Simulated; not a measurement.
# The stack of Bi2Te2Se quintuple layer under bismuthene, upper layer turned by 180° between two gates, part 2 of 2

How do the bands of the stack of Bi2Te2Se quintuple layer under bismuthene, upper layer turned by 180° follow a displacement field between two gates?

Plane-wave DFT, PBE-D3(BJ), built-in PAW.

So far. Step 7 (Gated layer, displacement field 4.34 V/nm): There is no gap.

## Step 8: The series together (continued)

Electron's potential behind the upper gate less behind the lower, less the value without field. Step of the electron's potential energy between the gates against displacement field D/eps0:

```csv
displacement field D/eps0 (V/nm),step of the electron's potential energy between the gates (eV)
0.00,0
0.54,0.380
1.09,0.758
2.17,1.51
4.34,3.02
```

By hand: 4.34 V/nm over the 21.74 Å between the sheets would give 9.44 V in vacuum; the run has 3.02 V, as over 6.95 Å.

## Step 9: Varying the input

This step: plane-wave DFT, PBE-D3(BJ), built-in PAW.

A run with a changed input: it repeats the earlier run at 0.543 V/nm with basis.ecutwfc to 33.1 Ry, scf.mixing.algorithm to broyden, scf.mixing.beta to 0.7, scf.mixing.ndim to 4 and accuracy to medium.

Input file input.yaml:

```yaml
crystal:
  lattice:
    - [4.2734939249, 0.0, 0.0]
    - [-2.1367469624, 3.7009543019, 0.0]
    - [0.0, 0.0, 54.8409043576]
  atoms:
    - { symbol: Te, position: [0.3333333333, 0.6666666667, 0.3838375798] }
    - { symbol: Bi, position: [0.6666666667, 0.3333333333, 0.4162247963] }
    - { symbol: Se, position: [0.0, 0.0, 0.4500213283] }
    - { symbol: Bi, position: [0.3333333333, 0.6666666667, 0.4835780088] }
    - { symbol: Te, position: [0.6666666667, 0.3333333333, 0.5162270247] }
    - { symbol: Bi, position: [0.6666666667, 0.3333333333, 0.5841180547] }
    - { symbol: Bi, position: [0.0, 0.0, 0.6161624202] }
  periodic: [true, true, false]
  symmetry: { detect: true }
kpoints:
  mp_grid: { grid: [42, 42, 1] }
  band_path:
    path: [[0, 0, 0], [0.5, 0, 0], [0.33333333, 0.33333333, 0], [0, 0, 0]]
    npoints: 16
hamiltonian:
  xc: pbe
  dispersion: d3bj
scf:
  occupations: { method: fermi_dirac, width: 0.02585 }
  convergence: { dr2_threshold: 1.0e-10 }
  mixing: { algorithm: broyden, beta: 0.7, ndim: 4 }
output:
  forces: true
  eigenvalues: true
  write_potential: true
  write_density: true
  volumetric_format: npy
external_charges:
  - { charge: 0, barrier: 10, axis: 3, height: 36.791, sigma: 0.25 }
  - { charge: -0.004745, axis: 3, height: 38.291, sigma: 0.42 }
  - { charge: 0, barrier: 10, axis: 3, height: 18.05, sigma: 0.25 }
  - { charge: 0.004745, axis: 3, height: 16.55, sigma: 0.42 }
basis:
  ecutwfc: "33.1 Ry"
accuracy: medium
```

The run is started by

```sh
$ dft run input.yaml --threads 4 --pin off --max-ram 12288MiB --backend cpu --events-out ev --progress --plain --runs-dir out
```

Run time: 14 min. Hardware: 4 threads of Arm Neoverse V1, shared host; peak memory 6.3 GiB; 55 min of CPU time.

This step gave:

- energy at zero smearing: -69018.8261 eV
- potential beyond the upper barrier and gate, less the barrier, from the Fermi level: 3.987 eV

Electronic bands along the path, in eV, zero at the Fermi level:

```csv
point,band 51,band 52,band 53,band 54,band 55,band 56,band 57,band 58
Γ,-1.47,-0.62,-0.15,0.02,0.02,0.64,0.64,0.91
halfway,-1.62,-1.39,-0.88,-0.78,0.31,0.98,1.23,1.71
M,-1.95,-1.82,-1.64,-1.47,0.48,1.08,1.32,1.61
halfway,-2.15,-1.97,-1.64,-1.49,1.00,1.05,1.47,1.80
K,-2.24,-2.14,-1.62,-1.46,0.71,1.08,1.69,1.85
halfway,-1.86,-1.49,-1.41,-0.77,0.90,1.05,1.35,1.83
Γ,-1.47,-0.62,-0.15,0.02,0.02,0.64,0.64,0.91
```

Force by atom:

```csv
atom,x (eV/Å),y (eV/Å),z (eV/Å),size
Te1,0.0000,0.0000,0.0529,0.0529
Bi2,0.0000,0.0000,0.0186,0.0186
Se3,0.0000,0.0000,-0.0162,0.0162
Bi4,0.0000,0.0000,0.0062,0.0062
Te5,0.0000,0.0000,0.0024,0.0024
Bi6,0.0000,0.0000,0.0045,0.0045
Bi7,0.0000,0.0000,-0.0899,0.0899
```

```csv
quantity,this run,earlier run,difference
"potential beyond the upper barrier and gate, less the barrier, from the Fermi level (eV)",3.987,3.987,2.1e-4
```

Nothing in the table moves by 0.01 in its unit. The run took 22 SCF cycles against 18.

Of the bands kept, 2 cross the Fermi level on this path.

## Step 10: The same run with other settings

Another changed input: it repeats the earlier run at 0.543 V/nm with scf.occupations.width from 0.02585 removed and scf.occupations.method from fermi_dirac to tetrahedron_uncorrected.

Edit input.yaml of step 9 so:

```diff
@@ -24,5 +24,4 @@
 scf:
-  occupations: { method: fermi_dirac, width: 0.02585 }
+  occupations: { method: tetrahedron_uncorrected }
   convergence: { dr2_threshold: 1.0e-10 }
-  mixing: { algorithm: broyden, beta: 0.7, ndim: 4 }
 output:
@@ -38,4 +37 @@
   - { charge: 0.004745, axis: 3, height: 16.55, sigma: 0.42 }
-basis:
-  ecutwfc: "33.1 Ry"
-accuracy: medium
```

It took 12 min on 4 threads; peak memory 5.7 GiB.

Numbers from this step:

```yaml
potential_beyond_the_upper_barrier_and_gate_less_the_barrier_from_the_fermi_level: 3.978 eV
```

The electronic bands at the labelled points (eV, zero at the Fermi level):

```csv
point,band 51,band 52,band 53,band 54,band 55,band 56,band 57,band 58
Γ,-1.49,-0.63,-0.17,0.01,0.01,0.62,0.62,0.90
halfway,-1.64,-1.40,-0.89,-0.79,0.29,0.97,1.21,1.69
M,-1.97,-1.84,-1.65,-1.48,0.46,1.07,1.30,1.60
halfway,-2.16,-1.98,-1.65,-1.51,0.98,1.03,1.45,1.79
K,-2.26,-2.15,-1.64,-1.48,0.69,1.08,1.67,1.84
halfway,-1.87,-1.51,-1.43,-0.78,0.88,1.03,1.33,1.81
Γ,-1.49,-0.63,-0.17,0.01,0.01,0.62,0.62,0.90
```

Force by atom:

```csv
atom,x (eV/Å),y (eV/Å),z (eV/Å),size
Te1,0.0000,0.0000,0.0507,0.0507
Bi2,0.0000,0.0000,0.0207,0.0207
Se3,0.0000,0.0000,-0.0183,0.0183
Bi4,0.0000,0.0000,0.0062,0.0062
Te5,0.0000,0.0000,0.0048,0.0048
Bi6,0.0000,0.0000,0.0097,0.0097
Bi7,0.0000,0.0000,-0.0955,0.0955
```

```csv
quantity,this run,earlier run,difference
"potential beyond the upper barrier and gate, less the barrier, from the Fermi level (eV)",3.978,3.987,-0.0082
```

Nothing in the table moves by 0.01 in its unit. The run took 23 SCF cycles against 18.

Of the bands kept, 2 cross the Fermi level on this path.

## Step 11: What came out

```yaml
gap_with_uncharged_gates: none
electrostatic_distance_between_the_gates: 6.95 Å
geometric_distance_between_the_gates: 21.7 Å
gap_at_4p34_v_nm: none
```

The stack has no gap, with or without a field of 4.3 V/nm. The layers screen the field: the voltage is that of a vacuum gap 14.8 Å narrower than the real distance. The gates are charged sheets behind model barriers, not atoms. Gaps are the smaller of those on the path and on the mesh; band edges between these points would make them smaller still. Spin-orbit coupling is left out, which matters for the bands of elements this heavy.

[Logs are printed without paths, hosts, clocks, repeated set-up lines and the standing remarks that a program may print on its own settings, such as how far it seeks lower states.]

[Hosts, paths, dates, database ids (printed as entryN), source tags and the programs' standing remarks are cut or masked in the printed files.]

[Maps of the electrostatic potential energy from the program leave out the sawtooth potential of an applied field or a dipole correction, so their vacuum need not be flat; planar profiles and work functions include it.]
